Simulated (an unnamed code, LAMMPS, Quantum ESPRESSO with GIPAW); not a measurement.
# What 43Ca NMR sees in a model lanthanum aluminosilicate glass

The model is a lanthanum aluminosilicate glass of 26 atoms, Si3La2Al4CaO16, relaxed by DFT.

```xyz
26
Lattice="6.9767 -0.2363 0.0594 -0.2363 7.0348 0.4654 0.0594 0.4654 7.3537" Properties=species:S:1:pos:R:3 pbc="T T T"
Si    3.1291    0.7708    5.1417
Si    4.3715    6.2077    3.6333
Si    0.5691    4.4283    6.7937
La    3.8522    4.2160    6.7141
La    0.5690    5.2230    3.2068
Al    4.1506    3.2543    3.5379
Al    2.2632    1.8800    1.4514
Al    4.3860    7.1737    0.7399
Al    0.6054    7.4340    7.6306
Ca    6.4958    1.6804    4.8449
O     6.0548    3.6721    6.5080
O     3.5610    6.8109    6.7333
O     3.9767    4.8068    4.3887
O     5.9034    3.2772    3.2237
O     1.3981    0.3499    1.4204
O     1.5765    0.9633    5.5813
O     0.5092    5.2107    0.5261
O     3.8501    1.6580    0.6785
O     2.5944    3.0643    2.7129
O     5.8448    6.7027    4.0868
O     3.9897    2.1871    5.0402
O     1.5826    3.3268    7.4953
O     3.0888    7.1914    4.0822
O     6.2367    0.7645    6.9103
O     1.3262    4.8031    5.3885
O     4.2831    5.9574    2.0223
```

Atoms are numbered through the whole cell, in this order.

```csv
atom,surroundings,mean bond (Å)
Ca10,Ca[6],2.436
```

Q: Estimate the NMR parameters of these atoms (PBE; GIPAW shieldings, PAW field gradients).

σ_iso holds no macroscopic shape term. C_Q is for 43Ca.

```csv
atom,σ_iso (ppm),span (ppm),C_Q (MHz),η_Q
Ca10,1079,148,5.09,0.72
```

A cell this small, quenched at 100 K/ps, samples local units but gives no reliable shares of them. Strain and the lack of motion tend to raise the couplings of tetrahedral and modifier sites above measured ones. The swapped cations sit on sites inherited from the quenched model, so the network has not adjusted to them beyond a local relaxation. Spin-orbit coupling is missing, which matters for the heavy atoms and their light neighbours. The k mesh (2×2×2, shifted) is coarse and was not converged for this cell.

Simulated data, not a measurement (program: the unnamed code and Quantum ESPRESSO with GIPAW).

Measured cost of this study's runs, whether or not they are used above (PBE, CaLa2Al4Si3O16, 26 atoms, k-mesh 2×2×2), on shared hosts:

| program | run | cutoff | hardware | wall time |
| --- | --- | --- | --- | --- |
| unnamed code | SCF and fields at the nuclei | 420 eV | 4 threads of Arm Neoverse V2 | 9.4 s |

Each time is that of one step. Some steps read the files of earlier runs, which need not all be listed here.

[Logs are printed without paths, hosts, clocks, repeated set-up lines and the standing remarks that a program may print on its own settings, such as how far it seeks lower states.]

[Hosts, paths, dates, database ids (printed as entryN), source tags and the programs' standing remarks are cut or masked in the printed files.]

[Where a shifted k mesh is named, it is that of the shielding runs; field gradients and relaxations by the unnamed code can have run on the unshifted mesh.]

[This study's Quantum ESPRESSO runs used a patched development version (8.0dev).]
